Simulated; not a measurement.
# Glassy 80SiO2-20Li2O (mol %) (75 atoms): cost and accuracy of settings, part 2 of 3

One fixed geometry of glassy 80SiO2-20Li2O (mol %) (75 atoms) is solved on a ladder of settings. A setting counts as converged where the r.m.s. difference of forces stays under 1 % of the r.m.s. force.

Kohn-Sham DFT, PBE, PAW (set soft_2), plane waves.

The cell: 20 Si, 10 Li and 45 O. The quench rate of 20 K/ps far exceeds what a furnace or splat quench reaches. The network of bonds at the start is that of the classical potential that made the cell. Only the Γ point is sampled in the main run, in a cell whose shortest periodic width is 10 Å.

So far. Step 3 (K-mesh 2×2×2): Forces differ from the reference by 6.5 meV/Å r.m.s., 0.51 % of their size, within a tolerance of 1 %; the energy by -1.6 meV/atom, the pressure by +0.024 GPa and the gap by +0.0061 eV. It took 75 s and 9 cycles; the reference's time can't be set against it, since the two runs asked for unlike analyses. Step 4 (Dispersion D3(BJ)+ATM): Forces differ from the reference by 8.2 meV/Å r.m.s., 0.64 % of their size; the pressure by -1.9 GPa.

## Step 5: Cutoff 300 eV

The basis is cut, and this run measures the price in accuracy. It goes from 420 to 300 eV.

This step: Kohn-Sham DFT, PBE, PAW (set soft_2), plane waves.

Input file input.yaml:

```yaml
crystal:
  lattice:
    - [9.73665, 0.0, 0.0]
    - [0.0, 9.73665, 0.0]
    - [0.0, 0.0, 9.73665]
  atoms:
    [... the 75 atom lines of step 2 ...]
kpoints:
  mp_grid: { grid: [1, 1, 1] }
hamiltonian:
  xc: pbe
scf:
  occupations: { method: fermi_dirac, width: 0.05 }
output:
  forces: true
  stress: true
  populations: true
  dos:
    method: { smearing: { sigma: 0.1 } }
    de: 0.1
    projected: { site_lists: { Li: [Li], O: [O], Si: [Si] } }
  eigenvalues: true
basis:
  ecutwfc: "300 eV"
```

Started as:

```
$ dft run input.yaml --threads 4 --pin off --max-ram 8192MiB --backend cpu --events-out ev --progress --plain --runs-dir out
```

Numbers of over 12 decimals in the logs are rounded to 6 here.

Log:

```text
Warning: basis.ecutwfc = 300 eV is below the records' recommended 420 eV, and the density's cutoff is lower with it unless basis.ecutrho_ratio is high enough to keep the records' density cutoff: compare with a run at a higher cutoff
[...]
Crystal: 75 atoms, lattice volume = 923.057 Å³
Basis set: ecut = 300 eV, 11019 PW (Γ), exchange–correlation on 120×120×120 points (8 copies of the dense FFT grid, shifted against one another)
Bands: 265, of which v1, the nominal top of the filled ones, is band 190 counted from 1 (189 counted from 0)
Symmetry: 1 space group operations
[...]
k-points: 1
[...]
SCF iter   1: F=—  HF=-40353.951225 eV  |F-HF|=—  |Δ(HF+E_count)|=         —  Δρ=1.71e-2  dr2=7.04e-1  ethr=1.77e-3  ⟨swp⟩=6.0  Hψ=1177  notcnv=0  defer=33
[...]
SCF iter  10: F=-40353.988202 eV  HF=-40353.988202 eV  |F-HF|=4.37e-9  |Δ(HF+E_count)|=   5.69e-9  Δρ=8.65e-7  dr2=7.11e-9  ethr=2.63e-11  ⟨swp⟩=5.0  Hψ=903  notcnv=0
SCF 1 converged in 10 iterations: F = -40353.988202 eV  dr2 = 7.11e-9
[...]
SCF converged after 10 iterations
Free energy (F): -40353.988202 eV
[...]
Internal energy: -40353.988202 eV  (E = F + TS)
E sigma→0 (E₀):  -40353.988202 eV
Fermi energy:    5.685493 eV
[...]
--- Forces (eV/Å), atoms counted from 1 ---
  atom   1  Si     0.41878546    -0.84897983     0.53968661
  atom   2  Si    -1.76645364    -2.75392192    -0.74701884
  atom   3  Si     1.30202321    -1.96964373    -0.19981893
  atom   4  Si    -1.19120201    -0.10389477     0.11590761
  atom   5  Si    -0.58967385    -1.21405720     0.95267213
  atom   6  Si    -0.20506053     1.42789882     3.59886668
  atom   7  Si    -1.39498926    -1.32910351     0.40053278
  atom   8  Si     0.79269628     2.48884780    -0.73226614
  atom   9  Si    -2.08244529     1.34771662     0.65592369
  atom  10  Si    -2.13336337     1.45457987     0.30895349
  atom  11  Si     1.44220344    -2.22945044    -0.70629637
  atom  12  Si    -0.65023536    -0.64707962     2.53335629
  atom  13  Si     1.89261898     1.23761598    -1.54268239
  atom  14  Si     0.46862598    -0.45654142    -0.39809943
[...]
atom  74  O      0.65376193    -2.18527413    -0.74617743
  atom  75  O      0.27504499     1.47429047    -0.43909322
  max |Σ_I F_I| component: 1.63e-4 eV/Å
--- Stress (GPa, compression-positive) ---
        5.568282       0.132236       0.296979
        0.132234       8.378966       1.619955
        0.296984       1.619951       4.801556
  P = ⅓ Tr σ = 6.2496 GPa (62.496 kbar)
--- Band table (eV) ---
[...]
--- Löwdin populations: 75 sites ---
  site symbol       q [e]
     0     Si      2.2000
     1     Si      2.2593
     2     Si      2.2074
[...]
74      O      6.8018
  spilling = 0.012251 (of n_electrons = 380.000000)
```

Run time: 6.4 s. Hardware: 4 threads of Arm Neoverse V2, shared host; peak memory 0.75 GiB; 24 s of CPU time.

The program notes that the cutoff lies under the one recommended for these potentials.

Forces differ from the reference by 20 meV/Å r.m.s., 1.6 % of their size, over a tolerance of 1 %; the energy by +252 meV/atom, the pressure by +0.053 GPa and the gap by -0.041 eV. The setting is coarser than the default on purpose.

## Step 6: Support functions low

With localised support functions most steps grow linearly with size, though the diagonalisation grows faster unless the density matrix is cut; this run measures error and cost at this size.

This step: Kohn-Sham DFT, PBE, PAW (set soft_2), localised support functions (low).

Edit input.yaml of step 5 so:

```diff
@@ -13,2 +13,4 @@
   occupations: { method: fermi_dirac, width: 0.05 }
+  eigensolver: { kind: { support_functions: { accuracy: low } } }
+  max_iter: 150
 output:
@@ -22,3 +24 @@
   eigenvalues: true
-basis:
-  ecutwfc: "300 eV"
```

Log:

```text
Warning: scf.eigensolver.kind.support_functions: disabling space-group detection — the functions' gradient is summed over unrotated k-points, so no spatial operation reduces the k-mesh or symmetrises the density; time reversal is kept, so that k and −k are solved as one point where they differ and the mesh holds both, and exact exchange and, on two spinor components, a DFT+U term hold to it where the run has them: [...]
settings of this run that can trade accuracy for cost: scf.eigensolver.kind.support_functions; scf.eigensolver.kind.support_functions.accuracy: low [...]
[...]
Crystal: 75 atoms, lattice volume = 923.057 Å³
Basis set: ecut = 420 eV, 17941 PW (Γ), exchange–correlation on 144×144×144 points (8 copies of the dense FFT grid, shifted against one another)
Bands: 228, of which v1, the nominal top of the filled ones, is band 190 counted from 1 (189 counted from 0)
Symmetry: 1 space group operations
k-points: 1
[...]
SCF iter   1: F=—  HF=-40373.724773 eV  |F-HF|=—  |Δ(HF+E_count)|=         —  Δρ=1.18e-1  dr2=1.36e2  ethr=1.00e-1
[...]
SCF iter  11: F=—  HF=-40373.259885 eV  |F-HF|=—  |Δ(HF+E_count)|=   2.46e-3  Δρ=4.85e-5  dr2=2.99e-5  ethr=3.64e-8  κ⁻¹=1.8e-5(r=7)
SCF iter  12: F=-40373.261735 eV  HF=-40373.261738 eV  |F-HF|=2.99e-6  |Δ(HF+E_count)|=   1.85e-3  Δρ=2.86e-5  dr2=9.12e-6  ethr=7.86e-9
SCF 1 converged in 12 iterations: F = -40373.281608 eV  dr2 = 9.12e-6
[...]
output.dos: on the support functions the solved levels are converged up to 5.423 eV from the Fermi level, so that the curves end at 4.775 eV, below the run's highest bands: a larger scf.n_extra_bands or scf.max_iter (beside forces or a stress its default or more) can extend them
SCF converged after 12 iterations
Stability not checked: this state was not tested for a lower state beside it, because the mixer in use, unlike msr1, does not test its closes by its own steps (another_mixer; see scf.mixing.algorithm and scf.lower_state_search)
Free energy (F): -40373.281608 eV
[...]
Internal energy: -40373.281608 eV  (E = F + TS)
E sigma→0 (E₀):  -40373.281608 eV
Fermi energy:    5.708918 eV
[...]
Σ components = -40373.281608   (vs F -40373.281608, Δ=0.00e0)
--- Forces (eV/Å), atoms counted from 1 ---
  atom   1  Si     0.41836103    -0.82346021     0.52301999
  atom   2  Si    -1.78296308    -2.71976705    -0.75197529
  atom   3  Si     1.27675745    -1.97946012    -0.19602254
  atom   4  Si    -1.19937132    -0.10647315     0.11594143
[...]
atom  75  O      0.24206378     1.44413443    -0.44143380
  max |Σ_I F_I| component: 3.62e-3 eV/Å
--- Stress (GPa, compression-positive) ---
        5.504074       0.131688       0.275513
        0.131690       8.312497       1.626024
        0.275518       1.626024       4.816987
  P = ⅓ Tr σ = 6.2112 GPa (62.112 kbar)
--- Band table (eV) ---
[...]
--- Löwdin populations: 75 sites ---
  site symbol       q [e]
     0     Si      2.2152
     1     Si      2.2745
     2     Si      2.2230
[...]
74      O      6.7881
  spilling = 0.013040 (of n_electrons = 380.000000)
[...]
```

Run time: 91 s. Hardware: 4 threads; peak memory 2.1 GiB.

The program notes that the band table was not solved further than the SCF left it and it switched symmetry off.

Keys that differ from the reference: support_functions.accuracy = "low" and scf.max_iter = 150.

Forces differ from the reference by 0.63 meV/Å r.m.s., 0.049 % of their size, well within a tolerance of 1 %; the energy by -4.8 meV/atom. It took 91 s and 12 cycles; the reference's time can't be set against it, since the two runs asked for unlike analyses.

## Step 7: Functional RPBE

This functional strengthens the gradient correction of exchange, which tends to weaken binding against PBE.

This step: Kohn-Sham DFT, RPBE, PAW (set soft_2), plane waves.

input.yaml, the sections that differ from step 6:

```yaml
hamiltonian:
  xc: rpbe
scf:
  occupations: { method: fermi_dirac, width: 0.05 }
output:
  forces: true
  stress: true
  populations: true
  dos:
    method: { smearing: { sigma: 0.15 } }
    de: 0.1
    projected: { site_lists: { Li: [Li], O: [O], Si: [Si] } }
  eigenvalues: true
# crystal, kpoints: as in step 6
```

Log:

```text
[...]
Crystal: 75 atoms, lattice volume = 923.057 Å³
Basis set: ecut = 420 eV, 17941 PW (Γ), exchange–correlation on 144×144×144 points (8 copies of the dense FFT grid, shifted against one another)
Bands: 265, of which v1, the nominal top of the filled ones, is band 190 counted from 1 (189 counted from 0)
Symmetry: 1 space group operations
[...]
k-points: 1
[...]
SCF iter   1: F=—  HF=-40519.950461 eV  |F-HF|=—  |Δ(HF+E_count)|=         —  Δρ=4.23e-3  dr2=2.04e-1  ethr=1.77e-3  ⟨swp⟩=6.0  Hψ=1267  notcnv=0  defer=37
[...]
SCF iter   8: F=—  HF=-40519.920205 eV  |F-HF|=—  |Δ(HF+E_count)|=   7.92e-7  Δρ=5.50e-6  dr2=2.31e-7  ethr=9.53e-10  ⟨swp⟩=2.0  Hψ=342  notcnv=0  defer=69
SCF iter   9: F=-40519.920205 eV  HF=-40519.920205 eV  |F-HF|=3.99e-8  |Δ(HF+E_count)|=   3.71e-7  Δρ=3.32e-6  dr2=7.81e-8  ethr=2.63e-11  ⟨swp⟩=15.0  Hψ=1516  notcnv=0
SCF 1 converged in 9 iterations: F = -40519.920205 eV  dr2 = 7.81e-8
[...]
SCF converged after 9 iterations
Free energy (F): -40519.920205 eV
[...]
Internal energy: -40519.920205 eV  (E = F + TS)
E sigma→0 (E₀):  -40519.920205 eV
Fermi energy:    5.956144 eV
[...]
Σ components = -40519.920205   (vs F -40519.920205, Δ=0.00e0)
--- Forces (eV/Å), atoms counted from 1 ---
  atom   1  Si     0.40120951    -0.86423283     0.52831100
  atom   2  Si    -1.79387739    -2.76170303    -0.75150944
  atom   3  Si     1.29063404    -1.98851460    -0.20662460
  atom   4  Si    -1.20903719    -0.11820530     0.08297970
[...]
atom  75  O      0.16531390     1.63235851    -0.47442045
  max |Σ_I F_I| component: 5.19e-5 eV/Å
--- Stress (GPa, compression-positive) ---
        8.752277       0.160915       0.219905
        0.160911      11.472063       1.617339
        0.219910       1.617331       8.017640
  P = ⅓ Tr σ = 9.4140 GPa (94.140 kbar)
--- Band table (eV) ---
[...]
--- Löwdin populations: 75 sites ---
  site symbol       q [e]
     0     Si      2.1956
     1     Si      2.2559
     2     Si      2.2046
[...]
74      O      6.7983
  spilling = 0.012903 (of n_electrons = 380.000000)
```

It took 9 s on 4 threads; peak memory 1.1 GiB.

Forces differ from the reference by 66 meV/Å r.m.s., 5.2 % of their size; the pressure by +3.2 GPa and the gap by +0.12 eV.

## Step 8: Accuracy high

The program's preset is set to high. The cutoff stays at 420 eV, so this doesn't test the plane-wave basis.

This step: Kohn-Sham DFT, PBE, PAW (set soft_2), plane waves.

Edit input.yaml of step 7 so:

```diff
@@ -10,3 +10,3 @@
 hamiltonian:
-  xc: rpbe
+  xc: pbe
 scf:
@@ -22 +22,2 @@
   eigenvalues: true
+accuracy: high
```

Log:

```text
[...]
Crystal: 75 atoms, lattice volume = 923.057 Å³
Basis set: ecut = 420 eV, 17941 PW (Γ), exchange–correlation on 150×150×150 points (8 copies of the dense FFT grid, shifted against one another)
Bands: 265, of which v1, the nominal top of the filled ones, is band 190 counted from 1 (189 counted from 0)
Symmetry: 1 space group operations
[...]
k-points: 1
[...]
SCF iter   1: F=—  HF=-40372.932585 eV  |F-HF|=—  |Δ(HF+E_count)|=         —  Δρ=2.39e-3  dr2=8.62e-2  ethr=1.77e-3  ⟨swp⟩=6.0  Hψ=1267  notcnv=0  defer=37
[...]
SCF iter  10: F=—  HF=-40372.923334 eV  |F-HF|=—  |Δ(HF+E_count)|=   1.65e-8  Δρ=9.47e-7  dr2=7.45e-9  ethr=6.80e-12  ⟨swp⟩=2.0  Hψ=363  notcnv=0
SCF iter  11: F=-40372.923334 eV  HF=-40372.923334 eV  |F-HF|=4.66e-10  |Δ(HF+E_count)|=   2.72e-9  Δρ=2.78e-7  dr2=6.82e-10  ethr=1.00e-12  ⟨swp⟩=3.0  Hψ=963  notcnv=0
SCF 1 converged in 11 iterations: F = -40372.923334 eV  dr2 = 6.82e-10
[...]
SCF converged after 11 iterations
Free energy (F): -40372.923334 eV
[...]
Internal energy: -40372.923334 eV  (E = F + TS)
E sigma→0 (E₀):  -40372.923334 eV
Fermi energy:    5.708706 eV
[...]
Σ components = -40372.923334   (vs F -40372.923334, Δ=0.00e0)
--- Forces (eV/Å), atoms counted from 1 ---
  atom   1  Si     0.41870810    -0.82370728     0.52303127
  atom   2  Si    -1.78366145    -2.71952603    -0.75151282
  atom   3  Si     1.27749079    -1.97947091    -0.19562861
  atom   4  Si    -1.19955715    -0.10714206     0.11624280
[...]
atom  75  O      0.24093769     1.44407814    -0.44169312
  max |Σ_I F_I| component: 1.01e-5 eV/Å
--- Stress (GPa, compression-positive) ---
        5.489023       0.131548       0.273639
        0.131547       8.295603       1.626097
        0.273644       1.626094       4.804138
  P = ⅓ Tr σ = 6.1963 GPa (61.963 kbar)
--- Band table (eV) ---
[...]
--- Löwdin populations: 75 sites ---
  site symbol       q [e]
     0     Si      2.2147
     1     Si      2.2740
     2     Si      2.2225
[...]
74      O      6.7887
  spilling = 0.013000 (of n_electrons = 380.000000)
```

Run time: 10 s. Hardware: 4 threads; peak memory 1.1 GiB.

Forces differ from the reference by 0.009 meV/Å r.m.s., 7.0e-4 % of their size, well within a tolerance of 1 %.

## Step 9: Own harder PAW set (930 eV)

Another set of potentials is tried, to see how much of the result hangs on them. Both sets freeze the same number of core electrons. Besides, the cutoff goes from 420 to 930 eV.

This step: Kohn-Sham DFT, PBE, PAW (dft set), plane waves.

input.yaml, the sections that differ from step 8:

```yaml
hamiltonian:
  xc: pbe
  pseudopotentials: { kind: paw, source: dft }
output:
  forces: true
  stress: true
  populations: true
  dos:
    method: { smearing: { sigma: 0.08 } }
    de: 0.1
    projected: { site_lists: { Li: [Li], O: [O], Si: [Si] } }
  eigenvalues: true
# crystal, kpoints, scf: as in step 8
# accuracy: removed
```

Log:

```text
[...]
Crystal: 75 atoms, lattice volume = 923.057 Å³
Basis set: ecut = 930 eV, 59589 PW (Γ), exchange–correlation on 240×240×240 points (8 copies of the dense FFT grid, shifted against one another)
Bands: 265, of which v1, the nominal top of the filled ones, is band 190 counted from 1 (189 counted from 0)
Symmetry: 1 space group operations
[...]
k-points: 1
[...]
SCF iter   1: F=—  HF=-40417.716713 eV  |F-HF|=—  |Δ(HF+E_count)|=         —  Δρ=1.29e-1  dr2=1.51e2  ethr=3.10e-3  ⟨swp⟩=8.0  Hψ=1330  notcnv=0  defer=54
[...]
SCF iter  12: F=—  HF=-40371.362568 eV  |F-HF|=—  |Δ(HF+E_count)|=   1.76e-7  Δρ=4.15e-6  dr2=1.19e-7  ethr=2.63e-11  ⟨swp⟩=20.0  Hψ=2178  notcnv=0
SCF iter  13: F=-40371.362568 eV  HF=-40371.362568 eV  |F-HF|=5.17e-9  |Δ(HF+E_count)|=   1.57e-8  Δρ=7.72e-7  dr2=5.14e-9  ethr=2.63e-11  ⟨swp⟩=5.0  Hψ=963  notcnv=0
SCF 1 converged in 13 iterations: F = -40371.362568 eV  dr2 = 5.14e-9
[...]
SCF converged after 13 iterations
Free energy (F): -40371.362568 eV
[...]
Internal energy: -40371.362568 eV  (E = F + TS)
E sigma→0 (E₀):  -40371.362568 eV
Fermi energy:    5.678392 eV
[...]
Σ components = -40371.362568   (vs F -40371.362568, Δ=0.00e0)
--- Forces (eV/Å), atoms counted from 1 ---
  atom   1  Si     0.41497387    -0.81872586     0.52114520
  atom   2  Si    -1.77292521    -2.70820891    -0.74824008
  atom   3  Si     1.27401977    -1.97673057    -0.19151215
  atom   4  Si    -1.20160259    -0.10315161     0.12046709
[...]
atom  75  O      0.24487647     1.44343064    -0.44239397
  max |Σ_I F_I| component: 2.62e-5 eV/Å
--- Stress (GPa, compression-positive) ---
        5.415776       0.122530       0.279869
        0.122530       8.235647       1.632008
        0.279869       1.632008       4.729882
  P = ⅓ Tr σ = 6.1271 GPa (61.271 kbar)
--- Band table (eV) ---
[...]
--- Löwdin populations: 75 sites ---
  site symbol       q [e]
     0     Si      2.1608
     1     Si      2.2175
     2     Si      2.1598
[...]
74      O      6.8218
  spilling = 0.012375 (of n_electrons = 380.000000)
```

Run time: 35 s. Hardware: 4 threads; peak memory 3.1 GiB; 2.3 min of CPU time.

Keys that differ from the reference: hamiltonian.pseudopotentials.kind = "paw" and hamiltonian.pseudopotentials.source = "dft".

Forces differ from the reference by 5.0 meV/Å r.m.s., 0.39 % of their size; the pressure by -0.069 GPa. It took 35 s and 13 cycles; the reference's time can't be set against it, since the two runs asked for unlike analyses.

## Step 10: Support functions medium

The cell is solved in localised support functions. Besides, the program derives a nominal cutoff of 464 eV for this run, against the reference's 420.

This step: Kohn-Sham DFT, PBE, PAW (set soft_2), localised support functions (medium).

input.yaml, the sections that differ from step 9:

```yaml
hamiltonian:
  xc: pbe
scf:
  occupations: { method: fermi_dirac, width: 0.05 }
  eigensolver: { kind: { support_functions: { accuracy: medium } } }
  max_iter: 150
output:
  forces: true
  stress: true
  populations: true
  dos:
    method: { smearing: { sigma: 0.15 } }
    de: 0.1
    projected: { site_lists: { Li: [Li], O: [O], Si: [Si] } }
  eigenvalues: true
# crystal, kpoints: as in step 9
```

Log:

```text
[...]
Warning: basis.ecutwfc = 464 eV, auto-derived: no grid that the accuracy of the support functions lays serves the files at the lower one that their records recommend; a deck with other species or settings can derive another value
[...]
Crystal: 75 atoms, lattice volume = 923.057 Å³
Basis set: ecut = 464 eV, 20863 PW (Γ), exchange–correlation on 144×144×144 points (8 copies of the dense FFT grid, shifted against one another)
Bands: 228, of which v1, the nominal top of the filled ones, is band 190 counted from 1 (189 counted from 0)
Symmetry: 1 space group operations
k-points: 1
[...]
SCF iter   1: F=—  HF=-40373.726380 eV  |F-HF|=—  |Δ(HF+E_count)|=         —  Δρ=1.18e-1  dr2=1.36e2  ethr=1.00e-1
[...]
SCF iter  13: F=—  HF=-40373.264372 eV  |F-HF|=—  |Δ(HF+E_count)|=   1.47e-3  Δρ=1.10e-5  dr2=2.05e-6  ethr=2.40e-9  κ⁻¹=1.2e-5(r=7)
SCF iter  14: F=-40373.265577 eV  HF=-40373.265577 eV  |F-HF|=2.60e-7  |Δ(HF+E_count)|=   1.21e-3  Δρ=7.28e-6  dr2=5.71e-7  ethr=5.40e-10
SCF 1 converged in 14 iterations: F = -40373.282774 eV  dr2 = 5.71e-7
[...]
SCF converged after 14 iterations
[...]
Free energy (F): -40373.282774 eV
[...]
Internal energy: -40373.282774 eV  (E = F + TS)
E sigma→0 (E₀):  -40373.282774 eV
Fermi energy:    5.709219 eV
[...]
Σ components = -40373.282774   (vs F -40373.282774, Δ=0.00e0)
--- Forces (eV/Å), atoms counted from 1 ---
  atom   1  Si     0.41858076    -0.82328329     0.52233830
  atom   2  Si    -1.78352436    -2.72009500    -0.75175606
  atom   3  Si     1.27696944    -1.97967816    -0.19585129
  atom   4  Si    -1.19961120    -0.10663642     0.11677283
[...]
atom  75  O      0.24186273     1.44408924    -0.44143651
  max |Σ_I F_I| component: 3.80e-3 eV/Å
--- Stress (GPa, compression-positive) ---
        5.504914       0.131781       0.275230
        0.131783       8.312835       1.626233
        0.275236       1.626234       4.817817
  P = ⅓ Tr σ = 6.2119 GPa (62.119 kbar)
--- Band table (eV) ---
[...]
--- Löwdin populations: 75 sites ---
  site symbol       q [e]
     0     Si      2.2153
     1     Si      2.2746
     2     Si      2.2230
[...]
74      O      6.7881
  spilling = 0.013041 (of n_electrons = 380.000000)
[...]
```

Run time: 1.7 min. Hardware: 4 threads; peak memory 2.2 GiB.

Keys that differ from the reference: support_functions.accuracy = "medium" and scf.max_iter = 150.

Forces differ from the reference by 0.59 meV/Å r.m.s., 0.046 % of their size, well within a tolerance of 1 %; the energy by -4.8 meV/atom. It took 1.7 min and 14 cycles; the reference's time can't be set against it, since the two runs asked for unlike analyses.

[end of part 2 of 3]

[Logs are printed without paths, hosts, clocks, repeated set-up lines and the standing remarks that a program may print on its own settings, such as how far it seeks lower states.]

[Hosts, paths, dates, database ids (printed as entryN), source tags and the programs' standing remarks are cut or masked in the printed files.]
